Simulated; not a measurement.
# Simulated STM of 1T-MgF2 on Pd(111), part 2 of 2

What would an STM show on 1T-MgF2 on Pd(111) at several biases?

Plane-wave DFT, PBE-D3(BJ), built-in PAW (the session's first sound run).

So far, work function, upper face (eV): step 2 (relaxing the slab) 4.94; step 3 (band densities for the images) 4.96.

## 4. Another functional: hamiltonian.xc = "lda"

This step: plane-wave DFT, LDA, built-in PAW; Tersoff-Hamann images, but for the change named below.

The geometry is kept and the functional is LDA; other changes against the main runs: but for the change named below files and no dispersion term, which doesn't act on the electrons.

File input.yaml:

```yaml
crystal:
  lattice:
    - [5.3693575035, 0.0, 0.0]
    - [-2.6846787517, 4.65, 0.0]
    - [0.0, 0.0, 27.8265320234]
  atoms:
    - { symbol: Pd, position: [0.0, 0.0, 0.3054638642] }
    - { symbol: Pd, position: [0.0, 0.5, 0.3054638642] }
    - { symbol: Pd, position: [0.5, 0.0, 0.3054638642] }
    - { symbol: Pd, position: [0.5, 0.5, 0.3054638642] }
    - { symbol: Pd, position: [0.3333333333, 0.1666666667, 0.3861743367] }
    - { symbol: Pd, position: [0.3333333333, 0.6666666667, 0.3861743367] }
    - { symbol: Pd, position: [0.8333333333, 0.1666666667, 0.3861743367] }
    - { symbol: Pd, position: [0.8333333333, 0.6666666667, 0.3861743367] }
[... 13 atom lines left out ...]
    - { symbol: Mg, position: [0.166587462, 0.5000078355, 0.6902175662] }
    - { symbol: F, position: [0.499983256, 0.8328873234, 0.7242023381] }
    - { symbol: F, position: [0.8329040674, 0.500016744, 0.7242023381] }
    - { symbol: F, position: [0.1671126766, 0.1670959326, 0.7242023381] }
kpoints:
  mp_grid: { grid: [12, 12, 1] }
hamiltonian:
  xc: lda
scf:
  occupations: { method: fermi_dirac, width: 0.05 }
  convergence: { dr2_threshold: 1.0e-09 }
  n_extra_bands: 46
efield:
  axis: 3
  dipole_correction: true
  ramp_position: 0.97
  ramp_width: 0.06
output:
  band_densities: [{ e_range: [-1.0, 0] }, { e_range: [0, 1.0] }]
  write_potential: true
  write_density: true
  volumetric_format: npy
basis:
  ecutwfc: "600 eV"
```

Launch:

```console
> dft run input.yaml --threads 8 --pin off --max-ram 12288MiB --backend cpu --events-out ev --progress --plain --runs-dir out
```

It took 3.3 min on 8 threads of Arm Neoverse V2, shared host; peak memory 9.9 GiB.

This step gave:

```
energy at zero smearing        : -119989.3699 eV
work function, upper face      : 5.419 eV
work function, lower face      : 5.712 eV
dipole along the normal        : 0.04041 e·Å
decay constant at -1 V         : 1.258 Å⁻¹
decay constant at +1 V         : 1.118 Å⁻¹
step between the vacuum levels : -0.2928 eV
```

Tip height over the top atom over a1 and a2. Constant current at the density 6.962e-08 e/Å^3, sample bias -1 V.

Ten even steps from '_' (3.483 Å) to '@' (3.524 Å):
```
==++++==--::....::--==++******++--::::..::--==
------::........--==**##%%%%##++==::::..::::--
::::....____..::==**%%@@@@%%##++==::......::::
::....______..--++##@@@@@@%%##++--::........::
::..______..::==**%%@@@@@@%%**==::........::::
::::..__....--++##%%@@@@%%**==--::....::::----
--::::....::--++**######**==--::::::----======
++--::::::::--==++****++==--::::::--==++****++
++==--::::::--========--::....::--++**######**
**==--::..::::------::........--++**%%@@@@%%##
++==::......::::::::..____..::==**%%@@@@@@%%**
++--::......::::::....____..--++##%%@@@@@@##++
--::......::::::::........::==**##@@@@@@%%**==
::....::::--------::......--==**##%%%%##**==--
....::--==++++++==--::::::--==++******++==--::
..::--++********++--::::::::--==++++==--::....
::--++##%%%%%%##++--::::::::--------::....__..
--++##%%@@@@%%##++--::......::::::..________::
==**%%@@@@@@%%**==--..............________..--
++##@@@@@@%%##++--::......::::....________::==
**##%%@@%%##++==::::..::::::::::....____..--++
++######**++==::::::::--======--::......::--++
++****++==--::::::::--++++**++==--::....::--==
```
Columns: a1 from 0 to 0.978; rows upwards: a2 from 0 to 0.978.

Tip height over the top atom over a1 and a2. Constant current at the density 2.781e-07 e/Å^3, sample bias +1 V.

Ten even steps from '0' (3.491 Å) to '9' (3.512 Å):
```
45554322235677654322234
34332112356888764322223
32211113568999764221122
22110124689999753211122
22111135789998642111222
32111235789986432112333
43222245677764321233454
54322345566532112345666
64322234443211113467877
64322222321100124689987
64211112110000136899987
53211111100001257999986
42111222100001357999864
32222333210012467888653
22234454321112456776432
23456665432122345554322
24578886532112333332112
35789987532111222211012
57899986431111221100124
67999975321112221100135
68999764322223332111235
67887643222344443211245
56665432234566654322234
```
Columns: a1 from 0 to 0.978; rows upwards: a2 from 0 to 0.978.

The work function comes to 5.42 eV, +0.46 eV from the first level.

## 5. Another functional: hamiltonian.xc = "rpbe"

This step: plane-wave DFT, RPBE, built-in PAW; Tersoff-Hamann images, but for the change named below.

The geometry is kept and the functional is RPBE; other changes against the main runs: but for the change named below files and no dispersion term, which doesn't act on the electrons.

input.yaml, as its differences from that of step 4:

```diff
@@ -34,3 +34,3 @@
 hamiltonian:
-  xc: lda
+  xc: rpbe
 scf:
```

The job ended after 2.9 min (8 threads; peak memory 9.8 GiB; 23 min of CPU time).

Numbers from this step:

```yaml
energy_at_zero_smearing: -122340.8864 eV
work_function_upper_face: 4.744 eV
work_function_lower_face: 5.104 eV
dipole_along_the_normal: 0.04961 e·Å
decay_constant_at_minus_1_v: 1.179 Å⁻¹
decay_constant_at_plus_1_v: 1.034 Å⁻¹
step_between_the_vacuum_levels: -0.3596 eV
```

Tip height over the top atom over a1 and a2. Constant current at the density 9.268e-08 e/Å^3, sample bias -1 V.

Ten even steps from '_' (3.483 Å) to '@' (3.524 Å):
```
==++++==--::....::--==++******++==::::..::--==
------::........--==**##%%%%##++==::::..::::--
::::....____..::==**%%@@@@@@##++==::......::::
::....______..--++##@@@@@@%%##++--::........::
::..______..::==**%%@@@@@@%%**==::........::::
::::..__....--++##%%@@@@%%**==--::....::::----
--::::....::--++**######**==--::::::----======
++--::::::::--==++****++==--::::::--==++****++
++==--::::::--========--::....::--++**######**
**==--::....::------::........--++**%%@@@@%%##
++==::......::::::::..____..::==**%%@@@@@@%%**
==--........::::::....____..--++##@@@@@@@@##++
--::......::::::::........::==**##@@@@@@%%**==
::....::::--------::....::--==**##%%%%##**==--
....::--==++++++==--::::::--==++******++==--::
..::--++**####**++--::::::::--==++++==--::....
::--++##%%%%%%##++==::::::::::------::..____..
--++##%%@@@@%%##++--::......::::::..________::
==**%%@@@@@@%%**==--..............________..--
++##@@@@@@%%##++--::........::....________::==
**##%%@@%%##++==::....::::::::::....____..--++
++######**++==::::::::----====--::......::--++
++****++==--::..::::--==++**++==--::....::--==
```
Columns: a1 from 0 to 0.978; rows upwards: a2 from 0 to 0.978.

Tip height over the top atom over a1 and a2. Constant current at the density 3.286e-07 e/Å^3, sample bias +1 V.

Ten even steps from '_' (3.491 Å) to '@' (3.513 Å):
```
==++++====--::::::--==++**##**++==--::::::--==
--====--::....::--==**##%%%%##**==--::..::::--
::::::........--==**%%@@@@@@##++==::......::::
::::....__..::==**%%@@@@@@%%##==--....__....::
::::........--==##%%@@@@@@##++==::..__....::::
--::......::==++##%%@@%%##**==::......::------
==--::::::::==++**######++==--......::--======
++==--::::::--==++++++==--::....::--==++****++
**==--::::::----====--::....__..--==**##%%##**
**==--::....::::::::..______..::==**%%@@@@%%##
++==::..............________..==++%%@@@@@@%%**
==--....__........__________::==##%%@@@@@@##++
==::........::::..________..--++##@@@@@@%%**==
::::....::------::..____..::==++##%%%%##**==--
::::::--========--::......::==++******++==--::
::::====++****++==--::....::--====++====::::..
::==++**%%%%##**==--::....::::------::::....::
--++##%%@@@@%%**==--::......::::::::..____..::
==**%%@@@@@@%%**==::..__......::....______::==
++##@@@@@@@@##++--::........::::..______..--==
**##%%@@%%##++==::......::------::..__..::--++
++########++==--::::::--========--::....::==++
++++****++==--::::--====++**++++==::::::::--==
```
Columns: a1 from 0 to 0.978; rows upwards: a2 from 0 to 0.978.

The work function comes to 4.74 eV, -0.21 eV from the first level.

## 6. The same run with other settings

This step: plane-wave DFT, PBE-D3(BJ), built-in PAW; Tersoff-Hamann images.

A run with a changed input: it repeats the earlier run that gave the images with kpoints.mp_grid.grid from [12, 12, 1] to [4, 4, 1]; its output block differs too.

input.yaml, as its differences from that of step 5:

```diff
@@ -32,5 +32,6 @@
 kpoints:
-  mp_grid: { grid: [12, 12, 1] }
+  mp_grid: { grid: [4, 4, 1] }
 hamiltonian:
-  xc: rpbe
+  xc: pbe
+  dispersion: d3bj
 scf:
```

Elapsed: 26 s, on 8 threads; peak memory 4.1 GiB.

| quantity | this run | earlier run | difference |
| --- | --- | --- | --- |
| work function, upper face (eV) | 4.963 | 4.956 | 0.0073 |
| work function, lower face (eV) | 5.299 | 5.292 | 0.0074 |
| dipole along the normal (e·Å) | 0.04638 | 0.04637 | 1.6e-5 |
| decay constant at -1 V (Å⁻¹) | 1.213 | 1.204 | 0.0094 |
| corrugation at -1 V, setpoint from 3.5 Å (Å) | 0.04892 | 0.04102 | 0.0079 |
| decay constant at +1 V (Å⁻¹) | 1.096 | 1.053 | 0.043 |
| corrugation at +1 V, setpoint from 3.5 Å (Å) | 0.02662 | 0.02040 | 0.0062 |

What moves beyond 0.01 in its unit (for the dipole 0.5 % and 5e-5 e·Å, for corrugations under 0.1 Å a tenth of their size): decay constant at +1 V (+0.0427 Å⁻¹), corrugation at +1 V, setpoint from 3.5 Å (+0.00622 Å) and corrugation at -1 V, setpoint from 3.5 Å (+0.00791 Å).

The change shows in the results, which are not taken further.

## 7. Varying the input

This step: plane-wave DFT, PBE-D3(BJ), built-in PAW; Tersoff-Hamann images, but for the change named below.

Another changed input: it repeats the earlier run that gave the images with hamiltonian.xc from pbe to revpbe and scf.algorithm to density_mixing; its output block differs too.

input.yaml, as its differences from that of step 6:

```diff
@@ -32,5 +32,5 @@
 kpoints:
-  mp_grid: { grid: [4, 4, 1] }
+  mp_grid: { grid: [12, 12, 1] }
 hamiltonian:
-  xc: pbe
+  xc: revpbe
   dispersion: d3bj
@@ -40,2 +40,3 @@
   n_extra_bands: 46
+  algorithm: density_mixing
 efield:
```

Elapsed: 2.9 min, on 8 threads; peak memory 9.8 GiB.

This step gave:

* energy at zero smearing: -122318.6731 eV
* work function, upper face: 4.764 eV
* work function, lower face: 5.129 eV
* dipole along the normal: 0.05038 e·Å
* decay constant at -1 V: 1.176 Å⁻¹
* decay constant at +1 V: 1.031 Å⁻¹
* step between the vacuum levels: -0.3651 eV

Tip height over the top atom over a1 and a2. Constant current at the density 8.845e-08 e/Å^3, sample bias -1 V.

Values in Å, 12 rows by 16 columns, each cell a mean:
```
3.501 3.501 3.498 3.493 3.490 3.492 3.499 3.508 3.514 3.514 3.509 3.500 3.493 3.491 3.493 3.498
3.492 3.490 3.486 3.485 3.489 3.499 3.510 3.521 3.523 3.519 3.510 3.499 3.491 3.488 3.490 3.492
3.491 3.488 3.485 3.487 3.495 3.507 3.517 3.523 3.522 3.513 3.503 3.494 3.490 3.490 3.492 3.493
3.499 3.493 3.490 3.491 3.498 3.507 3.513 3.514 3.509 3.501 3.495 3.492 3.495 3.500 3.503 3.502
3.505 3.497 3.492 3.491 3.495 3.500 3.502 3.499 3.495 3.491 3.493 3.499 3.508 3.514 3.516 3.512
3.504 3.495 3.489 3.489 3.491 3.493 3.492 3.489 3.487 3.491 3.498 3.510 3.520 3.524 3.521 3.513
3.497 3.491 3.489 3.491 3.494 3.494 3.491 3.488 3.488 3.495 3.505 3.515 3.521 3.521 3.514 3.505
3.492 3.493 3.497 3.502 3.505 3.502 3.497 3.492 3.491 3.497 3.504 3.510 3.512 3.508 3.500 3.494
3.494 3.502 3.512 3.517 3.515 3.509 3.500 3.493 3.491 3.494 3.497 3.499 3.497 3.492 3.488 3.489
3.503 3.514 3.522 3.523 3.518 3.508 3.497 3.490 3.488 3.490 3.491 3.490 3.486 3.483 3.486 3.494
3.510 3.518 3.522 3.518 3.510 3.499 3.492 3.489 3.491 3.493 3.493 3.490 3.485 3.485 3.491 3.501
3.508 3.512 3.510 3.504 3.497 3.492 3.492 3.498 3.502 3.505 3.502 3.496 3.490 3.490 3.494 3.502
```
Columns: a1 from 0 to 0.978; rows upwards: a2 from 0 to 0.978.

Tip height over the top atom over a1 and a2. Constant current at the density 3.054e-07 e/Å^3, sample bias +1 V.

Ten even steps from '0' (3.490 Å) to '9' (3.514 Å):
```
45544322234677754322234
34332112356788764322223
22211123478999764211122
22110124689999753210122
22111134789997642111122
32211235789986422112233
43222245677764221223444
54322234565442112345665
64322223443221123467877
64221122222100124689987
54211112110000246899987
43210111100001247999976
32111222110002357999864
22122333211012457888643
22234444321112456776432
22446666432122345544222
24578877532112233322112
35799987432111222211012
47899986421011222100124
67999975321112222100124
67999764221222322111235
67777542222344443212245
56665422223456654222234
```
Columns: a1 from 0 to 0.978; rows upwards: a2 from 0 to 0.978.

| quantity | this run | earlier run | difference |
| --- | --- | --- | --- |
| work function, upper face (eV) | 4.764 | 4.956 | -0.19 |
| work function, lower face (eV) | 5.129 | 5.292 | -0.16 |
| dipole along the normal (e·Å) | 0.05038 | 0.04637 | 0.0040 |
| decay constant at -1 V (Å⁻¹) | 1.176 | 1.204 | -0.028 |
| corrugation at -1 V, setpoint from 3.5 Å (Å) | 0.04305 | 0.04102 | 0.0020 |
| decay constant at +1 V (Å⁻¹) | 1.031 | 1.053 | -0.022 |
| corrugation at +1 V, setpoint from 3.5 Å (Å) | 0.02409 | 0.02040 | 0.0037 |

What moves beyond 0.01 in its unit (for the dipole 0.5 % and 5e-5 e·Å, for corrugations under 0.1 Å a tenth of their size): work function, upper face (-0.192 eV), dipole along the normal (+0.00401 e·Å), work function, lower face (-0.163 eV), decay constant at -1 V (-0.0283 Å⁻¹) and decay constant at +1 V (-0.0224 Å⁻¹), among others.

## 8. Outcome

```json
{
 "work function": "4.96 eV",
 "filled states, sample bias -0.3 V, setpoint the mean density at 3.5 Å": "corrugation 0.033 Å, highest over F",
 "filled states, sample bias -1 V, setpoint the mean density at 3.5 Å": "corrugation 0.041 Å, highest over F",
 "filled states, sample bias -2 V, setpoint the mean density at 3.5 Å": "corrugation 0.048 Å, highest over F",
 "empty states, sample bias +0.3 V, setpoint the mean density at 3.5 Å": "corrugation 0.047 Å, highest over F",
 "empty states, sample bias +1 V, setpoint the mean density at 3.5 Å": "corrugation 0.020 Å, highest over F",
 "empty states, sample bias +2 V, setpoint the mean density at 3.5 Å": "corrugation 0.015 Å, highest over F"
}
```

**Reading.** The bright spots lie over F in the filled states and over F in the empty states, with corrugations from 0.015 to 0.048 Å. Between 3 and 5 Å the density falls as exp(−2κz) with κ from 0.94 to 1.23 Å⁻¹, so the current drops by a factor of 6.5 to 12 per ångström. The Tersoff-Hamann model takes an s-wave tip and leaves out forces between tip and sample. The metal is strained in the plane to fit the layer, and one registry was run. Spin-orbit coupling is left out, which matters for the bands of elements this heavy.

[Logs are printed without paths, hosts, clocks, repeated set-up lines and the standing remarks that a program may print on its own settings, such as how far it seeks lower states.]

[Hosts, paths, dates, database ids (printed as entryN), source tags and the programs' standing remarks are cut or masked in the printed files.]
